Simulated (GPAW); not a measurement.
# Calculated records

```xyz
11
Lattice="9.000 0.000 0.000 0.000 9.000 0.000 0.000 0.000 27.700" Properties=species:S:1:pos:R:3 subject="A Sn chain with a C atom bridging one bond: transmission at several levels" method="GPAW LCAO, PAW setups; Landauer transmission from Green's functions with principal layers (ASE), zero bias (and 1 further level or step)" program="GPAW 26.7.0" settings_of_one_run="DZP basis, PBE, grid spacing 0.2 Å, smearing width 0.1 eV, energies (-2, 2, 0.05) eV, broadening 0.0001 eV, 1×1×3 SCF mesh, 14 k-points along the leads, period 8.25 Å, temperature 77 K, bias (0.1, 0.2, 0.5, 1, 1.5, 2) V" cost="6 runs, 4.7 min in all on 1 thread of Arm Neoverse V1, shared host (the runs of this entry)" notes="The geometry was built from estimated bond lengths and not relaxed, so the numbers describe this model structure. Spin-orbit coupling is left out, which matters for the heavy atoms here. The currents use the zero-bias T(E) throughout, which holds only while the bias is small against the distance to the nearest feature." conductance="1.29 G₀" transmission_at_the_fermi_level_mean_of_the_spins="1.29" thermopower="about 0 (under 1.5 μV/K)"
Sn    4.500    4.500    1.375
Sn    4.500    4.500    4.125
Sn    4.500    4.500    6.875
Sn    4.500    4.500    9.625
Sn    4.500    4.500   12.375
C     5.794    4.500   13.850
Sn    4.500    4.500   15.325
Sn    4.500    4.500   18.075
Sn    4.500    4.500   20.825
Sn    4.500    4.500   23.575
Sn    4.500    4.500   26.325
```

[Logs are printed without paths, hosts, clocks, repeated set-up lines and the standing remarks that a program may print on its own settings, such as how far it seeks lower states.]

[Hosts, paths, dates, database ids (printed as entryN), source tags and the programs' standing remarks are cut or masked in the printed files.]
